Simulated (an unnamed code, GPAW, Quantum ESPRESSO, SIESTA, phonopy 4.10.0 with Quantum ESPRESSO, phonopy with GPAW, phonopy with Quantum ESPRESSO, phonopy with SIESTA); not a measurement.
# Si3Ru (Pm-3m): frozen phonons in the unit cell

Is this structure of Si3Ru (Pm-3m) stable at the zone centre, and do the programs agree?

Main program and level: Quantum ESPRESSO 7.5; DFT LDA, scalar-relativistic, plane waves, JTH PAW pseudopotentials (first level).

The structure was built from a prototype and need not be the compound's stable phase.

## 1. Starting point

The structure is cubic, space group Pm-3m (No. 221). The conventional cell has a = 3.834 Å, b = 3.834 Å, c = 3.834 Å, α = 90.00°, β = 90.00°, γ = 90.00°. Ru has 12 Si at 2.71 Å nearest. Nearest to Si lie 4 Ru at 2.71 Å and 8 Si at 2.71 Å. Farther neighbours are not listed.

## 2. A probe with smearing

A cheap run with smearing and empty bands tells whether the crystal has a gap, which sets the smearing width and the k meshes later on.

This step: DFT PBEsol, scalar-relativistic, plane waves, PAW; PAW set soft_1 (unnamed code).

The input, input.yaml:

```yaml
crystal:
  lattice:
    - [3.83386172, 0.0, 0.0]
    - [0.0, 3.83386172, 0.0]
    - [0.0, 0.0, 3.83386172]
  atoms:
    - { symbol: Ru, position: [0.0, 0.0, 0.0] }
    - { symbol: Si, position: [0.0, 0.5, 0.5] }
    - { symbol: Si, position: [0.5, 0.0, 0.5] }
    - { symbol: Si, position: [0.5, 0.5, 0.0] }
kpoints:
  mp_grid: { grid: [6, 6, 6] }
hamiltonian:
  xc: pbesol
  pseudopotentials: { kind: paw, paw: { folder: soft_1 }, xc_functional: pbe }
scf:
  occupations: { method: gaussian, width: 0.1 }
output:
  forces: true
  stress: true
  eigenvalues: true
```

On the command line:

```bash
> dft run input.yaml --threads 2 --pin off --max-ram 5120MiB --backend cpu --events-out ev --progress --plain --runs-dir out
```

Numbers of over 12 decimals in the logs are rounded to 6 here.

The program printed:

```text
Engine: dft, aarch64-unknown-linux-gnu
Pseudopotentials: kind: paw
Pseudopotential: Ru, paw, valence charge 16, recommended cutoff 420 eV (normal), soft_1/Ru.paw
Pseudopotential: Si, paw, valence charge 4, recommended cutoff 420 eV (normal), soft_1/Si.paw
Functional definition: PBEsol
  exchange = pbesol_x
  correlation = pbesol_c
Crystal: 4 atoms, lattice volume = 56.352 Å³
Basis set: ecut = 420 eV, 1141 PW (Γ), exchange–correlation on 54×54×54 points (8 copies of the dense FFT grid, shifted against one another)
Bands: 18, of which v1, the nominal top of the filled ones, is band 14 counted from 1 (13 counted from 0)
Symmetry: 48 space group operations
Space group: Pm-3m (ITA 221), of the structure as read, at distance tolerance 3.8e-5 Å
k-points: 20 of 216
Non-local potential: Ru, projectors of the file, l = 0: 3, l = 1: 2, l = 2: 2, l = 3: 1
Non-local potential: Si, projectors of the file, l = 0: 2, l = 1: 2, l = 2: 1
[...]
E_closure    = 0.000000  (closes the sum)
  Σ components = -7680.208903   (vs F -7680.208903, Δ=0.00e0)
--- Forces (eV/Å), atoms counted from 1 ---
  atom   1  Ru    -0.00000000     0.00000000     0.00000000
  atom   2  Si    -0.00000000    -0.00000000    -0.00000000
  atom   3  Si    -0.00000000     0.00000000    -0.00000000
  atom   4  Si    -0.00000000     0.00000000    -0.00000000
  max |Σ_I F_I| component: 1.30e-30 eV/Å
--- Stress (GPa, compression-positive) ---
       -9.744106       0.000000       0.000000
        0.000000      -9.744106       0.000000
        0.000000       0.000000      -9.744106
  P = ⅓ Tr σ = -9.7441 GPa (-97.441 kbar)
--- Band table (eV; the first three rows and the last of 20) ---
  k-point 0: bands = [... 10 lower, 11.5819, 11.5819, 11.5819, 13.6901, 14.9243, 14.9243, 16.9720, 16.9720]
  k-point 1: bands = [... 10 lower, 11.6317, 11.7959, 11.7959, 13.7818, 14.3145, 15.7828, 16.8977, 16.8977]
  k-point 2: bands = [... 10 lower, 11.7355, 12.1093, 12.3730, 12.3730, 14.2983, 15.7236, 15.7236, 17.1195]
  k-point 19: bands = [... 10 lower, 8.5534, 12.6582, 12.6582, 13.1167, 14.2882, 14.2882, 14.2882, 22.4483]
[key lines of the parts left out:]
SCF converged after 7 iterations
Free energy (F): -7680.208903 eV
Fermi energy:    13.827063 eV
```

Run time: 1.5 s. Hardware: 2 threads of Arm Neoverse V1, shared host; peak memory 0.31 GiB.

Worked out from the results:

```yaml
pressure: -9.744 GPa
volume_per_atom: 14.09 Å³
gap_on_the_k_mesh: 0 eV
```

No gap opens on this mesh, so smearing is kept; the start stands at -9.7 GPa.

## 3. Relaxing the cell, Quantum ESPRESSO LDA

A level has its own equilibrium cell, which is sought here; levels that aren't relaxed below take the first one's cell. Plane waves with JTH PAW potentials: the basis doesn't move with the atoms and converges with the cutoff.

This step: DFT LDA, scalar-relativistic, plane waves, JTH PAW pseudopotentials (Quantum ESPRESSO 7.5).

The input, relax.py:

```python
import os
import numpy as np
from ase.io import read, write
from ase.calculators.espresso import Espresso, EspressoProfile
from ase.constraints import FixSymmetry
from ase.optimize import BFGS
from ase.filters import FrechetCellFilter

def calculator(label):
    return Espresso(profile=EspressoProfile(command='mpirun -n 2 pw.x -nk 2', pseudo_dir=os.path.abspath('pseudo')), directory=label,
                    pseudopotentials={'Ru': 'Ru.upf', 'Si': 'Si.upf'}, kpts=(12, 12, 12),
                    input_data=dict(ecutwfc=54.0, ecutrho=270.0, occupations='smearing', smearing='fd', degauss=0.00735, conv_thr=1e-10,
                                    mixing_beta=0.7, electron_maxstep=200, tprnfor=True, tstress=True))

atoms = read('POSCAR')
atoms.set_constraint(FixSymmetry(atoms, symprec=1e-3))
atoms.calc = calculator('relax')
opt = BFGS(FrechetCellFilter(atoms), trajectory='relax.traj')
if not opt.run(fmax=0.002, steps=80):
    raise RuntimeError('relaxation not converged')
print('cell', atoms.cell.cellpar().round(4), 'volume per atom', round(atoms.get_volume() / len(atoms), 4))
```

The input, POSCAR:

```
Ru Si
 1.0000000000000000
     3.8338617199999998    0.0000000000000000    0.0000000000000000
     0.0000000000000000    3.8338617199999998    0.0000000000000000
     0.0000000000000000    0.0000000000000000    3.8338617199999998
 Ru  Si 
   1   3
Direct
  0.0000000000000000  0.0000000000000000  0.0000000000000000
  0.0000000000000000  0.5000000000000000  0.5000000000000000
  0.5000000000000000  0.0000000000000000  0.5000000000000000
  0.5000000000000000  0.5000000000000000  0.0000000000000000
```

On the command line:

```bash
> python relax.py
```

The program printed:

```text
[clock times left out]
Step          Energy          fmax
BFGS:    0    -7572.811794        0.996940
BFGS:    1    -7572.851908        0.884312
BFGS:    2    -7572.983681        0.136827
BFGS:    3    -7572.986495        0.015055
BFGS:    4    -7572.986518        0.000155
cell [ 3.7275  3.7275  3.7275 90.     90.     90.    ] volume per atom 12.9474
```

Relaxation path:

```
step  energy less that of the first step (eV)  volume (Å³)
   1                                   0.0000        56.35
   2                                  -0.0401        55.75
   3                                  -0.1719        51.27
   4                                  -0.1747        51.85
   5                                  -0.1747        51.79
```

```
conventional cell, symmetrised  before  after  change
                         a (Å)   3.834  3.727  -2.8 %
                         b (Å)   3.834  3.727  -2.8 %
                         c (Å)   3.834  3.727  -2.8 %
              volume (Å³/atom)   14.09  12.95  -8.1 %
```

The relaxed structure:

```cif
data_structure
_symmetry_space_group_name_H-M 'P 1'
_symmetry_Int_Tables_number 1
_cell_length_a 3.7275
_cell_length_b 3.7275
_cell_length_c 3.7275
_cell_angle_alpha 90.000
_cell_angle_beta 90.000
_cell_angle_gamma 90.000
_cell_volume 51.79
loop_
_atom_site_label
_atom_site_type_symbol
_atom_site_fract_x
_atom_site_fract_y
_atom_site_fract_z
_atom_site_occupancy
Ru1 Ru 0.00000 0.00000 0.00000 1
Si2 Si 0.00000 0.50000 0.50000 1
Si3 Si 0.50000 0.00000 0.50000 1
Si4 Si 0.50000 0.50000 0.00000 1
```

Numbers from this step:

```
volume per atom : 12.95 Å³
```

The cutoff is raised for this step, since the stress converges more slowly than the forces and a low one would shrink the cell.

## 4. Forces on displaced atoms, Quantum ESPRESSO LDA (own cell)

At the zone centre all cells move alike, so single atoms of the unit cell are moved, by 0.02 Å along the few directions that symmetry leaves unlike.

The input, forces.py:

```python
import os
import numpy as np
from ase.io import read, write
from ase.calculators.espresso import Espresso, EspressoProfile
from glob import glob

def calculator(label):
    return Espresso(profile=EspressoProfile(command='mpirun -n 2 pw.x -nk 2', pseudo_dir=os.path.abspath('pseudo')), directory=label,
                    pseudopotentials={'Ru': 'Ru.upf', 'Si': 'Si.upf'}, kpts=(12, 12, 12),
                    input_data=dict(ecutwfc=40.0, ecutrho=200.0, occupations='smearing', smearing='fd', degauss=0.00735, conv_thr=1e-10,
                                    mixing_beta=0.7, electron_maxstep=200, tprnfor=True, tstress=False))

forces = []
for name in sorted(glob('POSCAR-*')):
    atoms = read(name, format='vasp')
    atoms.calc = calculator(name.replace('POSCAR', 'disp'))
    forces.append(atoms.get_forces())
    print(name, 'energy', round(atoms.get_potential_energy(), 6), 'eV  largest force', round(float(abs(forces[-1]).max()), 5), 'eV/A', flush=True)
np.save('forces.npy', np.array(forces))
```

The input, POSCAR:

```
Ru Si
 1.0000000000000000
     3.7274740999999976    0.0000000000000000    0.0000000000000000
     0.0000000000000000    3.7274740999999976    0.0000000000000000
     0.0000000000000000    0.0000000000000000    3.7274740999999976
 Ru  Si 
   1   3
Direct
  0.0000000000000000  0.0000000000000000  0.0000000000000000
  0.0000000000000000  0.5000000000000000  0.5000000000000000
  0.5000000000000000  0.0000000000000000  0.5000000000000000
  0.5000000000000000  0.5000000000000000  0.0000000000000000
```

The input, displace.py:

```python
import phonopy
from phonopy.interface.calculator import read_crystal_structure, write_supercells_with_displacements

cell, info = read_crystal_structure('POSCAR', interface_mode='vasp')
ph = phonopy.Phonopy(cell, supercell_matrix=[1, 1, 1], primitive_matrix='P')
ph.generate_displacements(distance=0.02)
write_supercells_with_displacements('vasp', ph.supercell, ph.supercells_with_displacements)
ph.save('phonopy_disp.yaml')
print(len(ph.supercells_with_displacements), 'displaced supercells of', len(ph.supercell), 'atoms')
```

On the command line:

```bash
> python displace.py
> python forces.py
```

The program printed:

```text
POSCAR-001 energy -7572.983191 eV  largest force 0.07782 eV/A
POSCAR-002 energy -7572.982227 eV  largest force 0.05513 eV/A
```

The largest force components lie between 0.055 and 0.078 eV/Å. The forces are taken at 40 Ry, well under the cutoff of the relaxation, so they carry a larger basis error.

## 5. From forces to phonons, Quantum ESPRESSO LDA (own cell)

Forces over shifts give the constants, symmetry fills in the rest, and the drift of the forces is removed so that the acoustic modes vanish at Γ.

The input, phonons.py:

```python
import numpy as np
import phonopy

ph = phonopy.load('phonopy_disp.yaml', produce_fc=False, is_nac=False)
f = np.load('forces.npy')
ph.forces = f - f.mean(axis=1, keepdims=True)
ph.produce_force_constants()
ph.symmetrize_force_constants()
ph.run_qpoints([[0, 0, 0]])
print('THz', np.round(ph.qpoints.frequencies[0], 3))
ph.set_irreps([0, 0, 0], degeneracy_tolerance=0.05)
ph.show_irreps()
```

On the command line:

```bash
> python phonons.py
```

The program printed:

```text
THz [-4.292 -4.292 -4.292 -0.    -0.     0.     4.183  4.183  4.183  8.744
  8.744  8.744]

-------------------------------
  Irreducible representations
-------------------------------
q-point: [0. 0. 0.]
Point group: m-3m
Point group at q-point: m-3m

Original rotation matrices:

     1         2         3         4         5         6
 --------  --------  --------  --------  --------  --------
  1  0  0  -1  0  0   0 -1  0   0  1  0  -1  0  0   1  0  0
  0  1  0   0 -1  0   1  0  0  -1  0  0   0 -1  0   0  1  0
  0  0  1   0  0 -1   0  0  1   0  0 -1   0  0  1   0  0 -1

     7         8         9        10        11        12
 --------  --------  --------  --------  --------  --------
  0  1  0   0 -1  0   1  0  0  -1  0  0   0 -1  0   0  1  0
 -1  0  0   1  0  0   0 -1  0   0  1  0  -1  0  0   1  0  0
  0  0  1   0  0 -1   0  0 -1   0  0  1   0  0 -1   0  0  1

    13        14        15        16        17        18
 --------  --------  --------  --------  --------  --------
 -1  0  0   1  0  0   0  1  0   0 -1  0   0  0  1   0  0 -1
  0  1  0   0 -1  0   1  0  0  -1  0  0   1  0  0  -1  0  0
  0  0 -1   0  0  1   0  0 -1   0  0  1   0  1  0   0 -1  0

    19        20        21        22        23        24
 --------  --------  --------  --------  --------  --------
  0  0  1   0  0 -1   0  0  1   0  0 -1   0  0  1   0  0 -1
  0 -1  0   0  1  0  -1  0  0   1  0  0   0  1  0   0 -1  0
  1  0  0  -1  0  0   0 -1  0   0  1  0  -1  0  0   1  0  0

    25        26        27        28        29        30
 --------  --------  --------  --------  --------  --------
  0  0 -1   0  0  1   0  0 -1   0  0  1   0  0 -1   0  0  1
  1  0  0  -1  0  0   0 -1  0   0  1  0  -1  0  0   1  0  0
  0 -1  0   0  1  0  -1  0  0   1  0  0   0  1  0   0 -1  0

    31        32        33        34        35        36
 --------  --------  --------  --------  --------  --------
  0  0 -1   0  0  1   0  1  0   0 -1  0   1  0  0  -1  0  0
[...]
37        38        39        40        41        42
 --------  --------  --------  --------  --------  --------
[...]
43        44        45        46        47        48
 --------  --------  --------  --------  --------  --------
[...]
Transformation matrix:

 1.000  0.000  0.000
 0.000  1.000  0.000
 0.000  0.000  1.000

Rotation matrices after transformation matrix:

     E         i        C4        S4       C4^2       sgh
 --------  --------  --------  --------  --------  --------
[...]
C4        S4       C4^2       sgh       C2        sgd
 --------  --------  --------  --------  --------  --------
[...]
C4^2       sgh       C2        sgd       C3        S6
 --------  --------  --------  --------  --------  --------
[...]
C2        sgd       C3        S6        C4        S4
 --------  --------  --------  --------  --------  --------
[...]
C3        S6        C2        sgd       C3        S6
 --------  --------  --------  --------  --------  --------
[...]
C4        S4        C3        S6        C4        S4
 --------  --------  --------  --------  --------  --------
[...]
0  1  0   0 -1  0   0  0  1   0  0 -1   0  0  1   0  0 -1
  1  0  0  -1  0  0   1  0  0  -1  0  0   0 -1  0   0  1  0

    C3        S6        C2        sgd       C3        S6
 --------  --------  --------  --------  --------  --------
  0 -1  0   0  1  0  -1  0  0   1  0  0   0 -1  0   0  1  0
  0  0  1   0  0 -1   0  0  1   0  0 -1   0  0 -1   0  0  1
 -1  0  0   1  0  0   0  1  0   0 -1  0   1  0  0  -1  0  0

    C2        sgd       C3        S6        C4        S4
 --------  --------  --------  --------  --------  --------
 -1  0  0   1  0  0   0  1  0   0 -1  0   1  0  0  -1  0  0
  0  0 -1   0  0  1   0  0 -1   0  0  1   0  0 -1   0  0  1
  0 -1  0   0  1  0  -1  0  0   1  0  0   0  1  0   0 -1  0

Character table:

  1 (  -4.292): T1u
    ( 3,   0.0) ( 3, 180.0) ( 1,   0.0) ( 1, 180.0) ( 1, 180.0) ( 1,   0.0)
    ( 1,   0.0) ( 1, 180.0) ( 1, 180.0) ( 1,   0.0) ( 1, 180.0) ( 1,   0.0)
    ( 1, 180.0) ( 1,   0.0) ( 1, 180.0) ( 1,   0.0) ( 0,   0.0) ( 0,   0.0)
    ( 1, 180.0) ( 1,   0.0) ( 0,   0.0) ( 0,   0.0) ( 1,   0.0) ( 1, 180.0)
    ( 0,   0.0) ( 0,   0.0) ( 1, 180.0) ( 1,   0.0) ( 0,   0.0) ( 0,   0.0)
    ( 1,   0.0) ( 1, 180.0) ( 0,   0.0) ( 0,   0.0) ( 1,   0.0) ( 1, 180.0)
    ( 0,   0.0) ( 0,   0.0) ( 1, 180.0) ( 1,   0.0) ( 0,   0.0) ( 0,   0.0)
    ( 1, 180.0) ( 1,   0.0) ( 0,   0.0) ( 0,   0.0) ( 1,   0.0) ( 1, 180.0)

  4 (  -0.000): T1u
    ( 3,   0.0) ( 3, 180.0) ( 1,   0.0) ( 1, 180.0) ( 1, 180.0) ( 1,   0.0)
    ( 1,   0.0) ( 1, 180.0) ( 1, 180.0) ( 1,   0.0) ( 1, 180.0) ( 1,   0.0)
    ( 1, 180.0) ( 1,   0.0) ( 1, 180.0) ( 1,   0.0) ( 0,   0.0) ( 0,   0.0)
    ( 1, 180.0) ( 1,   0.0) ( 0,   0.0) ( 0,   0.0) ( 1,   0.0) ( 1, 180.0)
    ( 0,   0.0) ( 0,   0.0) ( 1, 180.0) ( 1,   0.0) ( 0,   0.0) ( 0,   0.0)
    ( 1,   0.0) ( 1, 180.0) ( 0,   0.0) ( 0,   0.0) ( 1,   0.0) ( 1, 180.0)
    ( 0,   0.0) ( 0,   0.0) ( 1, 180.0) ( 1,   0.0) ( 0,   0.0) ( 0,   0.0)
    ( 1, 180.0) ( 1,   0.0) ( 0,   0.0) ( 0,   0.0) ( 1,   0.0) ( 1, 180.0)

  7 (   4.183): T2u
[...]
10 (   8.744): T1u
    ( 3,   0.0) ( 3, 180.0) ( 1,   0.0) ( 1, 180.0) ( 1, 180.0) ( 1,   0.0)
    ( 1,   0.0) ( 1, 180.0) ( 1, 180.0) ( 1,   0.0) ( 1, 180.0) ( 1,   0.0)
    ( 1, 180.0) ( 1,   0.0) ( 1, 180.0) ( 1,   0.0) ( 0,   0.0) ( 0,   0.0)
    ( 1, 180.0) ( 1,   0.0) ( 0,   0.0) ( 0,   0.0) ( 1,   0.0) ( 1, 180.0)
    ( 0,   0.0) ( 0,   0.0) ( 1, 180.0) ( 1,   0.0) ( 0,   0.0) ( 0,   0.0)
    ( 1,   0.0) ( 1, 180.0) ( 0,   0.0) ( 0,   0.0) ( 1,   0.0) ( 1, 180.0)
    ( 0,   0.0) ( 0,   0.0) ( 1, 180.0) ( 1,   0.0) ( 0,   0.0) ( 0,   0.0)
    ( 1, 180.0) ( 1,   0.0) ( 0,   0.0) ( 0,   0.0) ( 1,   0.0) ( 1, 180.0)
```

Worked out from the results:

| Property | Result |
| --- | --- |
| highest optical zone-centre mode (no LO-TO term) | 291.7 cm⁻¹ |
| lowest optical zone-centre mode | -143.2 cm⁻¹ |

No LO-TO term; unit eigenvectors of the mass-weighted matrix. The modes at Γ (shares of kinetic energy by element, %) (negative means imaginary):

```
mode  frequency (cm⁻¹)  symmetry  Ru %  Si %
   1            -143.2       T1u    41    59
   2            -143.2       T1u    41    59
   3            -143.2       T1u    41    59
   4               0.0       T1u    55    45
   5               0.0       T1u    55    45
   6               0.0       T1u    55    45
   7             139.5       T2u     0   100
   8             139.5       T2u     0   100
   9             139.5       T2u     0   100
  10             291.7       T1u     4    96
  11             291.7       T1u     4    96
  12             291.7       T1u     4    96
```

Displacements in mode 2 (-143.2 cm⁻¹), the largest set to 1:
```
Ru1  0.00 -0.09 -0.52
Si2  0.00  0.07  0.43
Si3  0.00  0.17  0.43
Si4  0.00  0.07  1.00
```

Displacements in mode 11 (291.7 cm⁻¹), the largest set to 1:
```
Ru1  0.00  0.17 -0.11
Si2  0.00 -0.80  0.55
Si3  0.00  1.00  0.55
Si4  0.00 -0.80 -0.69
```

The lowest optical mode at Γ is imaginary, 143i cm⁻¹.

## 6. The level's own cell, GPAW LDA

A level has its own equilibrium cell, which is sought here; levels that aren't relaxed below take the first one's cell. Plane waves don't move with the atoms and converge with the cutoff; the PAW setups add fixed atomic parts.

This step: DFT LDA, scalar-relativistic, plane waves, GPAW PAW setups (GPAW 26.7.0).

The input, relax.py:

```python
import os
import numpy as np
from ase.io import read, write
from gpaw import GPAW, PW, FermiDirac
from ase.constraints import FixSymmetry
from ase.optimize import BFGS
from ase.filters import FrechetCellFilter

def calculator(label):
    return GPAW(mode=PW(650), xc='LDA', kpts={'size': (12, 12, 12), 'gamma': True}, occupations=FermiDirac(0.1),
                convergence={'forces': 1e-4, 'density': 1e-7}, maxiter=200, txt=label + '.txt')

atoms = read('POSCAR')
atoms.set_constraint(FixSymmetry(atoms, symprec=1e-3))
atoms.calc = calculator('relax')
opt = BFGS(FrechetCellFilter(atoms), trajectory='relax.traj')
if not opt.run(fmax=0.002, steps=80):
    raise RuntimeError('relaxation not converged')
print('cell', atoms.cell.cellpar().round(4), 'volume per atom', round(atoms.get_volume() / len(atoms), 4))
```

POSCAR is that of step 4.

On the command line:

```bash
> mpirun -n 2 gpaw python relax.py
```

The program printed:

```text
[clock times left out]
Step          Energy          fmax
BFGS:    0      -27.973856        0.055582
BFGS:    1      -27.973988        0.047525
BFGS:    2      -27.974389        0.000302
cell [ 3.7326  3.7326  3.7326 90.     90.     90.    ] volume per atom 13.0007
cell [ 3.7326  3.7326  3.7326 90.     90.     90.    ] volume per atom 13.0007
```

Step by step:

```
step  energy less that of the first step (eV)  volume (Å³)
   1                                   0.0000        51.79
   2                                  -0.0001        51.82
   3                                  -0.0005        52.00
```

```
conventional cell, symmetrised  before  after  change
                         a (Å)   3.727  3.733  +0.1 %
                         b (Å)   3.727  3.733  +0.1 %
                         c (Å)   3.727  3.733  +0.1 %
              volume (Å³/atom)   12.95  13.00  +0.4 %
```

Final coordinates:

```
Ru Si
1.0
     3.73258    0.00000    0.00000
     0.00000    3.73258    0.00000
     0.00000    0.00000    3.73258
Ru Si
1 3
Direct
  0.00000 0.00000 0.00000
  0.00000 0.50000 0.50000
  0.50000 0.00000 0.50000
  0.50000 0.50000 0.00000
```

Numbers from this step:

```yaml
volume_per_atom: 13.00 Å³
```

Its volume is 0.4 % above that of the first level. The cutoff is raised for this step, since the stress converges more slowly than the forces and a low one would shrink the cell.

[end of part 1 of 3]

[Host names and launcher messages were left out of these logs when they were recorded.]

[Logs are printed without paths, hosts, clocks, repeated set-up lines and the standing remarks that a program may print on its own settings, such as how far it seeks lower states.]

[Hosts, paths, dates, database ids (printed as entryN), source tags and the programs' standing remarks are cut or masked in the printed files.]
